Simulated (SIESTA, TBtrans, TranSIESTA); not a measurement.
# Transport through two Al(100) faces with their outer planes 3.2 Å apart, part 2 of 3

How does two Al(100) faces with their outer planes 3.2 Å apart carry current as the voltage rises? The current runs along the third cell vector; the first and last atoms are layers of the leads.

SIESTA 5.4.2, TranSIESTA 5.4.2 and TBtrans 5.4.2; LDA, numerical atomic orbitals (DZP), PseudoDojo norm-conserving files converted to PSML; Green functions with half-infinite leads (the session's first sound run).

So far. Step 2 (The electrode): SIESTA lists orbital radii in bohr. The longest on the lead's atoms, 7.95 bohr, is 4.21 Å, so two such orbitals overlap up to 8.42 Å; the nearest atoms of layers two apart are 10.30 Å apart. The projectors of the pseudopotentials let the Hamiltonian reach a little farther than the overlap. Step 3 (The junction at zero bias, case first run): The open region is not held to a fixed charge; it ends 0.0026 electron over neutrality, which is small.

### 4. T(E) at 0 V, case first run

This step: LDA, numerical atomic orbitals (DZP), PseudoDojo norm-conserving files converted to PSML; open system by non-equilibrium Green functions (TBtrans 5.4.2).

With the Hamiltonian fixed, the transmission follows on an energy grid along the real axis; no further self-consistency is needed.

File TBT.fdf:

```
TS.Voltage 0 eV
%block TBT.k
  18 0 0 0.0
  0 18 0 0.0
  0 0 1 0.0
%endblock TBT.k
%block TBT.Contour.line
  from -1.02 eV to 1.02 eV
  delta 0.04 eV
  method mid-rule
%endblock TBT.Contour.line
TBT.T.Bulk true
TBT.DOS.Gf true
TBT.T.Eig 0
TBT.Elecs.Eta 0.0001 eV
%include DEV.fdf
```

On the command line:

```sh
OMP_NUM_THREADS=1 mpirun -n 4 tbtrans TBT.fdf > main.tbt0.out
```

The program printed:

```text
[set-up: chosen lines alone; mixer, timer, moment and ruler lines and repeats of a warning are left out throughout]
                           *  WELCOME TO TBtrans  *
reinit: Reading from file TBT.fdf
reinit: System Label: DEV
tbt: Number of transport k-points = 164
tbt: Electronic temperature (reference)             =  300.0000 K
tbt: No applied bias
tbt:           >> Electrodes <<
tbt: >> Left
tbt:   Chemical shift                               =    0.000000 eV
tbt:   Electronic temperature                       =  300.000000 K
tbt:   Electrode self-energy imaginary Eta          =  0.1000E-03 eV
tbt: >> Right
tbt:   Chemical shift                               =    0.000000 eV
tbt:   Electronic temperature                       =  300.000000 K
tbt:   Electrode self-energy imaginary Eta          =  0.1000E-03 eV
ts:              >> TBtrans contour <<
 Left principal cell is perfect!
 Right principal cell is perfect!
Region (4): [A]-device
  [ 5 -- 8 ]
  [ 1 -- 4 ]
  [ 5 -- 7 ]
  [ 9 -- 12 ]
  [ 6 -- 8 ]
Region (2): [TRI] device region
tbt: [memory] sum of electrode and sparse: 9.408 MB
tbt: Estimated file size of DEV.TBT.nc: 5.082 MB
[...]
Currents (ensure entire Fermi function window):
Left -> Right, V [V] / I [A]:  0.00000     V /  0.00000     A
Left -> Right, V [V] / P [W]:  0.00000     V /  0.00000     W
```

Run time: 35 s. Hardware: 4 MPI ranks of Intel Xeon Platinum 8559C (Emerald Rapids), shared host; peak memory 0.22 GiB.

Numbers from this step:

```yaml
transmission_at_the_fermi_level: 0.6264
open_channels_of_the_lead: 1.706
conductance: 0.6183 G₀
conductance_per_area: 5.87e14 S/m²
```

One spin. Transmission against energy, zero at the Fermi level:

```tsv
energy (eV)	transmission
-1.000	0.520
-0.920	0.515
-0.800	0.529
-0.720	0.556
-0.600	0.565
-0.520	0.574
-0.480	0.575
-0.440	0.573
-0.320	0.566
-0.240	0.536
-0.160	0.556
-0.040	0.617
0.000	0.626
0.040	0.617
0.160	0.642
0.240	0.656
0.280	0.668
0.320	0.643
0.440	0.641
0.520	0.654
0.600	0.687
0.680	0.713
0.720	0.677
0.800	0.688
0.920	0.723
1.000	0.726
```

At the mean Fermi level; k in fractions of b1, b2. Transmission by k, the first 40 of 164 rows:

```tsv
k1	k2	weight	t
-0.4444	0	0.006173	1.299
-0.3889	0	0.006173	0.401
-0.3333	0	0.006173	0.1241
-0.2778	0	0.006173	0.338
-0.2222	0	0.006173	0.497
-0.1667	0	0.006173	0.647
-0.1111	0	0.006173	0.6858
-0.05556	0	0.006173	0.7096
0	0	0.003086	0.7169
0.5	0	0.003086	1.246
-0.4444	0.05556	0.006173	1.279
-0.3889	0.05556	0.006173	0.3888
-0.3333	0.05556	0.006173	0.09581
-0.2778	0.05556	0.006173	0.2935
-0.2222	0.05556	0.006173	0.4768
-0.1667	0.05556	0.006173	0.6354
-0.1111	0.05556	0.006173	0.6767
-0.05556	0.05556	0.006173	0.7019
0	0.05556	0.006173	0.7096
0.05556	0.05556	0.006173	0.7019
0.1111	0.05556	0.006173	0.6767
0.1667	0.05556	0.006173	0.6354
0.2222	0.05556	0.006173	0.4768
0.2778	0.05556	0.006173	0.2935
0.3333	0.05556	0.006173	0.09581
0.3889	0.05556	0.006173	0.3888
0.4444	0.05556	0.006173	1.279
0.5	0.05556	0.006173	1.23
-0.4444	0.1111	0.006173	1.218
-0.3889	0.1111	0.006173	0.3589
-0.3333	0.1111	0.006173	0.75
-0.2778	0.1111	0.006173	0.1197
-0.2222	0.1111	0.006173	0.4084
-0.1667	0.1111	0.006173	0.5977
-0.1111	0.1111	0.006173	0.6476
-0.05556	0.1111	0.006173	0.6767
0	0.1111	0.006173	0.6858
0.05556	0.1111	0.006173	0.6767
0.1111	0.1111	0.006173	0.6476
0.1667	0.1111	0.006173	0.5977
```

Mulliken DOS an atom, one spin over height of the atomic layer and energy from the Fermi level.

Ten even steps from '_' (0.133 states/eV) to '@' (0.268 states/eV), each cell a mean:
```
==%%%%==
::****::
::####::
==@@@@==
==@@@@==
::####::
::****::
++@@@@++
--####--
::****::
--####--
--****--
::****::
..++++..
..++++..
..++++..
__++++__
__====__
__++++__
..++++..
__++++__
__++++__
```
Columns: height of the atomic layer (Å) from 9.09 to 16.3 (not evenly spaced); rows upwards: energy from the Fermi level (eV) from -1 to 1.

One spin. The open channels of the lead by energy, zero at the Fermi level:

energy (eV), open channels of the lead and a bar from the least value:
```
   -1.000       1.55 #
   -0.920       1.53 
   -0.800       1.56 ##
   -0.720       1.56 ##
   -0.600       1.53 
   -0.520       1.56 ##
   -0.440       1.56 ##
   -0.320       1.53 
   -0.240       1.55 #
   -0.160       1.58 ####
   -0.040       1.71 ###############
    0.000       1.71 ###############
    0.040       1.71 ###############
    0.160       1.70 ##############
    0.240       1.80 #######################
    0.320       1.74 #################
    0.440       1.70 ##############
    0.520       1.68 ############
    0.600       1.75 ##################
    0.720       1.77 #####################
    0.800       1.80 #######################
    0.920       1.84 ##########################
    1.000       1.89 ##############################
```

One spin; device region. Density of states, device against energy, zero at the Fermi level; read off at these points:

```tsv
energy (eV)	density of states, device (states/eV)
-1.000	0.690
-0.920	0.673
-0.800	0.672
-0.720	0.691
-0.600	0.651
-0.520	0.690
-0.440	0.748
-0.320	0.707
-0.240	0.683
-0.160	0.764
-0.040	0.788
0.000	0.838
0.040	0.903
0.160	0.774
0.240	0.818
0.280	1.01
0.320	0.800
0.360	1.13
0.440	0.729
0.520	0.805
0.600	1.03
0.720	0.970
0.800	0.838
0.920	0.807
0.960	0.912
1.000	0.835
```

The conductance is 0.618 G0. By hand: With G0 = 2e²/h = 77.48 µS, G = 0.618 × 77.48 µS = 47.9 µS, a resistance of 20.9 kΩ a cell. Per area that is a resistance of 0.00170 Ω µm², or 1.08 fΩ m² once the contact resistance of the lead's 1.702 channels (thermal mean) is taken off.

### 5. Self-consistent junction under bias

This step: LDA, numerical atomic orbitals (DZP), PseudoDojo norm-conserving files converted to PSML; open system by non-equilibrium Green functions (TranSIESTA 5.4.2).

The lower lead's level is set to +0.125 eV and the upper one's to -0.125 eV. The run starts from the density of the voltage before, since a large jump in bias often fails to converge.

File DEV.fdf:

```
SystemLabel DEV
NumberOfAtoms 12
NumberOfSpecies 1
%block ChemicalSpeciesLabel
  1 13 Al
%endblock ChemicalSpeciesLabel
LatticeConstant 1.0 Ang
%block LatticeVectors
  2.856711 0.000000 0.000000
  0.000000 2.856711 0.000000
  0.000000 0.000000 25.420000
%endblock LatticeVectors
AtomicCoordinatesFormat Ang
%block AtomicCoordinatesAndAtomicSpecies
  0.000000 0.000000 1.010000 1
  1.428356 1.428356 3.030000 1
  0.000000 0.000000 5.050000 1
  1.428356 1.428356 7.070000 1
  0.000000 0.000000 9.090000 1
  1.428356 1.428356 11.110000 1
  0.000000 0.000000 14.310000 1
  1.428356 1.428356 16.330000 1
  0.000000 0.000000 18.350000 1
  1.428356 1.428356 20.370000 1
  0.000000 0.000000 22.390000 1
  1.428356 1.428356 24.410000 1
%endblock AtomicCoordinatesAndAtomicSpecies
XC.Functional LDA
XC.Authors PW92
PAO.BasisSize DZP
PAO.EnergyShift 0.01 Ry
PAO.SplitNorm 0.15
Mesh.Cutoff 250 Ry
ElectronicTemperature 300 K
Spin non-polarized
MaxSCFIterations 120
SCF.MustConverge true
SCF.DM.Tolerance 0.002
SCF.H.Tolerance 0.03 eV
TS.SCF.DM.Tolerance 0.0001
TS.SCF.H.Tolerance 3.675e-04 Ry
SCF.Mixer.Method Pulay
SCF.Mixer.Weight 0.05
SCF.Mixer.History 4
WriteMullikenPop 1
%block kgrid.MonkhorstPack
  10 0 0 0.0
  0 10 0 0.0
  0 0 2 0.0
%endblock kgrid.MonkhorstPack
%block TS.Elecs
  Left
  Right
%endblock TS.Elecs
%block TS.Elec.Left
  HS ELEC.TSHS
  DM-init bulk
  chemical-potential Left
  semi-inf-direction -A3
  electrode-position 1
  bulk true
  Eta 0.0001 eV
  Out-of-core true
  tbt.Out-of-core false
%endblock TS.Elec.Left
%block TS.Elec.Right
  HS ELEC.TSHS
  DM-init bulk
  chemical-potential Right
  semi-inf-direction +A3
  electrode-position end -1
  bulk true
  Eta 0.0001 eV
  Out-of-core true
  tbt.Out-of-core false
%endblock TS.Elec.Right
%block TS.ChemPots
  Left
  Right
%endblock TS.ChemPots
%block TS.ChemPot.Left
  mu V/2
  contour.eq
    begin
      C-Left
      T-Left
    end
%endblock TS.ChemPot.Left
%block TS.Contour.C-Left
  part circle
  from -30.0 eV + V/2 to -10 kT + V/2
  points 25
  method g-legendre
%endblock TS.Contour.C-Left
%block TS.Contour.T-Left
  part tail
  from prev to inf
  points 10
  method g-fermi
%endblock TS.Contour.T-Left
%block TS.ChemPot.Right
  mu -V/2
  contour.eq
    begin
      C-Right
      T-Right
    end
%endblock TS.ChemPot.Right
%block TS.Contour.C-Right
  part circle
  from -30.0 eV - V/2 to -10 kT - V/2
  points 25
  method g-legendre
%endblock TS.Contour.C-Right
%block TS.Contour.T-Right
  part tail
  from prev to inf
  points 10
  method g-fermi
%endblock TS.Contour.T-Right
TS.Elecs.Neglect.Principal true
TS.Contours.Eq.Pole 2.5 eV
%block TS.Contours.nEq
  neq
%endblock TS.Contours.nEq
%block TS.Contour.nEq.neq
  part line
  from -|V|/2 - 5 kT to |V|/2 + 5 kT
  delta 0.02 eV
  method mid-rule
%endblock TS.Contour.nEq.neq
Diag.ParallelOverK true
SaveElectrostaticPotential true
DM.UseSaveDM true
SolutionMethod transiesta
TS.Voltage 0.25 eV
TS.SCF.dQ.Converge false
TS.Contours.nEq.Eta 0.005 eV
```

On the command line:

```sh
OMP_NUM_THREADS=1 mpirun -n 4 siesta DEV.fdf > main.scf0.25.out
```

The program printed:

```text
[set-up: chosen lines alone; mixer, timer, moment and ruler lines and repeats of a warning are left out throughout]
                           *  WELCOME TO SIESTA  *
reinit: Reading from file DEV.fdf
reinit: System Label: DEV
# WARNING: This information might be incomplete!
siesta: System type = bulk
initatomlists: Number of atoms, orbitals, and projectors:     12   156   216
redata: Spin configuration                          = none
redata: Mesh Cutoff                                 =   250.0000 Ry
redata: Max. number of SCF Iter                     =      120
Total number of electrons:    36.000000
siesta: k-grid: Number of k-points = 116
Electrode: Left has very few k-points in the semi-infinite direction, at least 20 is recommended.
ts: Voltage                                         =    0.2500 Volts
ts: Electronic temperature                          =  300.000000 K
ts: Solution method                                 =    BTD
ts:           >> Electrodes <<
ts: >> Left
ts:   Semi-infinite direction for electrode         = negative wrt. E3
ts:   Chemical shift                                =    0.125000 eV
ts:   Electronic temperature                        =  300.000000 K
ts:   Bulk H, S in electrode region                 =    T
ts: >> Right
ts:   Semi-infinite direction for electrode         = positive wrt. E3
ts:   Chemical shift                                =   -0.125000 eV
ts:   Electronic temperature                        =  300.000000 K
ts:   Bulk H, S in electrode region                 =    T
ts:            >> Residual contour <<
ts:    Number of poles                              =   16
ts:    Number of poles                              =   16
ts:          >> Equilibrium contour <<
ts:         >> non-Equilibrium contour <<
 Left principal cell is perfect!
 Right principal cell is perfect!
Attempting to read DM, EDM from TSDE file... Succeeded...
                     *  WELCOME TO TRANSIESTA  *
InitMesh: MESH = 30 x 30 x 250 = 225000
InitMesh: Mesh cutoff (required, used) =   250.000   267.320 Ry
[...]
transiesta: Charge distribution, target =     36.00000
Total charge                  [Q]  :     36.00240
Device                        [D]  :     10.92121
Left                          [E1] :    10.80879
Left                 / device [C1] :     1.13620
Right                         [E2] :    10.80879
Right                / device [C2] :     1.13620
Other                         [O]  :      1.19121
Excess charge                [dQ]  :  2.39748E-03
ts-q:         D        E1        C1        E2        C2         dQ
ts-q:    11.718    10.809     1.357    10.809    -1.424 -0.154E+01
[...]
iscf     Eharris(eV)        E_KS(eV)     FreeEng(eV)     dDmax    Ef(eV) dHmax(eV)
ts-scf:    1     -660.238672     -915.559149     -915.559149  0.937118 -4.955057104.521676
ts-q:    65.376    10.809   -95.627    10.809     1.312 -0.421E+02
ts-scf:    2   159240.562001    43584.599403    43584.599403326.687661 -4.955057**********
ts-q:    20.011    10.809     1.378    10.809     1.532  0.973E+01
ts-scf:    3     6413.738053     -602.819966     -602.819966324.115713 -4.955057318.593036
ts-q:    14.071    10.809     1.398    10.809     1.435  0.371E+01
ts-scf:    4    -1396.830606    -1004.897195    -1004.897195 13.746679 -4.955057102.544907
ts-q:    13.253    10.809     1.220    10.809     1.441  0.272E+01
ts-scf:    5    -1054.463377    -1015.851943    -1015.851943  3.027956 -4.955057 88.030678
ts-q:   156.422    10.809  -135.976    10.809  -156.415 -0.149E+03
ts-scf:    6   636835.090327   104689.862663   104689.862663283.014295 -4.955057**********
ts-q:    56.839    10.809   -53.162    10.809   -41.337 -0.509E+02
ts-scf:    7  -101574.540395    10599.026586    10599.026586160.223196 -4.955057**********
ts-q:    13.831    10.809     0.967    10.809     1.389  0.300E+01
ts-scf:    8     1882.706287     -978.022003     -978.022003211.732920 -4.955057114.317029
ts-q:    15.287    10.809     0.869    10.809     1.389  0.435E+01
ts-scf:    9     -736.597364     -902.666825     -902.666825  3.780000 -4.955057161.352624
ts-q:    59.145    10.809     0.763    10.809   -95.375 -0.487E+02
ts-scf:   10   170745.483923    42667.654359    42667.654359 60.688246 -4.955057**********
ts-q:    12.150    10.809     1.042    10.809     1.050  0.105E+01
ts-scf:   11     1115.193690    -1025.769170    -1025.769170 67.160007 -4.955057 53.090182
ts-q:    11.262    10.809     1.171    10.809     0.510 -0.248E+00
[... further lines left out ...]
ts-q:    10.919    10.809     1.133    10.809     1.144  0.476E-02
ts-scf:   31    -1037.817329    -1037.832540    -1037.832540  0.000557 -4.955057  0.078411
ts-q:    10.918    10.809     1.132    10.809     1.144  0.288E-02
ts-scf:   32    -1037.800194    -1037.816623    -1037.816623  0.001766 -4.955057  0.012925
ts-q:    10.918    10.809     1.132    10.809     1.144  0.221E-02
ts-scf:   33    -1037.802947    -1037.809870    -1037.809870  0.000443 -4.955057  0.007090
ts-q:    10.918    10.809     1.132    10.809     1.144  0.263E-02
ts-scf:   34    -1037.819474    -1037.814639    -1037.814639  0.000081 -4.955057  0.017407
ts-q:    10.918    10.809     1.132    10.809     1.144  0.309E-02
ts-scf:   35    -1037.826973    -1037.820737    -1037.820737  0.000196 -4.955057  0.025356
ts-q:    10.917    10.809     1.131    10.809     1.144  0.161E-02
ts-scf:   36    -1037.788822    -1037.804959    -1037.804959  0.000545 -4.955057  0.031485
ts-q:    10.917    10.809     1.131    10.809     1.144  0.167E-02
ts-scf:   37    -1037.805578    -1037.805260    -1037.805260  0.000102 -4.955057  0.032700
ts-q:    10.918    10.809     1.132    10.809     1.144  0.251E-02
ts-scf:   38    -1037.823896    -1037.814486    -1037.814486  0.000344 -4.955057  0.015462
ts-q:    10.918    10.809     1.132    10.809     1.144  0.264E-02
ts-scf:   39    -1037.816532    -1037.815480    -1037.815480  0.000235 -4.955057  0.036247
ts-q:    10.918    10.809     1.132    10.809     1.144  0.268E-02
ts-scf:   40    -1037.817386    -1037.816460    -1037.816460  0.000420 -4.955057  0.009130
ts-q:    10.918    10.809     1.131    10.809     1.144  0.232E-02
ts-scf:   41    -1037.807531    -1037.812047    -1037.812047  0.000553 -4.955057  0.007766
ts-q:    10.918    10.809     1.132    10.809     1.144  0.267E-02
ts-scf:   42    -1037.820468    -1037.816217    -1037.816217  0.000091 -4.955057  0.002145
SCF Convergence by DM+H criterion
max |DM_out - DM_in|         :     0.0000910236
max |H_out - H_in|      (eV) :     0.0021453614
     Q(TS) - Q(dev)          :     0.0026698218
SCF cycle converged after 42 iterations
[...]
siesta: E_KS(eV) =             -769.7272
[...]
Max    0.521293    constrained
[...]
Max    0.521293    constrained
[...]
transiesta: Charge distribution, target =     36.00000
Total charge                  [Q]  :     36.00267
Device                        [D]  :     10.91823
Left                          [E1] :    10.80879
Left                 / device [C1] :     1.13156
Right                         [E2] :    10.80879
Right                / device [C2] :     1.14410
Other                         [O]  :      1.19121
Excess charge                [dQ]  :  2.66982E-03
[...]
siesta: Final energy (eV):
siesta:  Band Struct. =    -337.019752
siesta:       Kinetic =     274.518347
siesta:       Hartree =      52.260051
siesta:         Edftu =       0.000000
siesta:       Eso     =       0.000000
siesta:    Ext. field =       0.000000
siesta:         Exch. =    -303.876010
siesta:         Corr. =     -56.717846
siesta:     Bulk bias =       0.000000
siesta:   Exch.-corr. =    -360.593856
siesta:  Ion-electron =    -363.273962
siesta:       Ion-ion =    -372.637733
siesta:       Ekinion =       0.000000
siesta: D3 dispersion =       0.000000
siesta:         Total =    -769.727154
ts:         E-dN  =       0.070719
ts:     Band Stru =    -122.401222
ts:       Kinetic =      95.964021
ts:      Ion-elec =    -452.808699
ts:         Total =   -1037.816217
siesta:         Fermi =      -4.955057
siesta: Atomic forces (eV/Ang):
siesta:      1    0.000001    0.000001   -0.105229
siesta:      2   -0.000006    0.000191   -0.016057
siesta:      3   -0.000023    0.000341   -0.006716
siesta:      4   -0.001099   -0.008118   -0.066018
siesta:      5    0.000260   -0.001719   -0.035083
siesta:      6    0.000612   -0.001763    0.439576
siesta:      7   -0.000235    0.001935   -0.521293
siesta:      8    0.000043    0.000488   -0.079524
siesta:      9    0.000492    0.009282    0.444894
siesta:     10   -0.000033   -0.000453    0.020917
siesta:     11   -0.000010   -0.000184    0.000359
siesta:     12   -0.000001   -0.000001   -0.101975
siesta: ----------------------------------------
siesta:    Tot    0.000001    0.000001   -0.026150
[...]
WARNING: BASIS_ENTHALPY and BASIS_HARRIS_ENTHALPY files are deprecated. They will be removed in future releases.
[...]
Mulliken Atomic Populations:
Atom #   charge [q] valence [e]  Species
     1    -0.000000    3.000000  Al
     2    -0.000023    3.000023  Al
     3    -0.000591    3.000591  Al
     4     0.030440    2.969560  Al
     5     0.023276    2.976724  Al
     6    -0.053094    3.053094  Al
     7    -0.052039    3.052039  Al
     8     0.025802    2.974198  Al
     9     0.022480    2.977520  Al
    10     0.001088    2.998912  Al
    11    -0.000008    3.000008  Al
    12     0.000000    3.000000  Al
--------------------
 Total    -0.002670
[...]
Job completed
Job completed
```

It took 3.2 min on 4 MPI ranks; peak memory 0.94 GiB.

Numbers from this step:

| Quantity | Value |
| --- | --- |
| excess charge of the open region | 0.00267 e |

Electrostatic, planar mean. Table of potential energy less that at 0 V, bias 0.25 V by z:

```tsv
z (Å)	potential energy less that at 0 V, bias 0.25 V (eV)
0	0.125
1	0.125
2	0.125
3	0.125
4	0.125
5	0.125
6	0.125
7	0.128
8	0.128
9	0.107
10	0.0864
11	0.0922
12	0.0658
13	-0.0102
14	-0.0499
15	-0.0650
16	-0.0621
17	-0.121
18	-0.128
19	-0.122
20	-0.126
21	-0.126
22	-0.126
23	-0.126
24	-0.126
25	-0.126
```

The open region is not held to a fixed charge; it ends 0.0027 electron over neutrality, which is small. Between means over 1.5 Å inside either lead (below z = 11.1 and above 14.3 Å) the potential energy changes by 60.0 % of the bias.

[end of part 2 of 3]

[Logs are printed without paths, hosts, clocks, repeated set-up lines and the standing remarks that a program may print on its own settings, such as how far it seeks lower states.]

[Hosts, paths, dates, database ids (printed as entryN), source tags and the programs' standing remarks are cut or masked in the printed files.]

[The hand estimate by Mott's formula is printed only where it lies within 25 % of the full integral.]
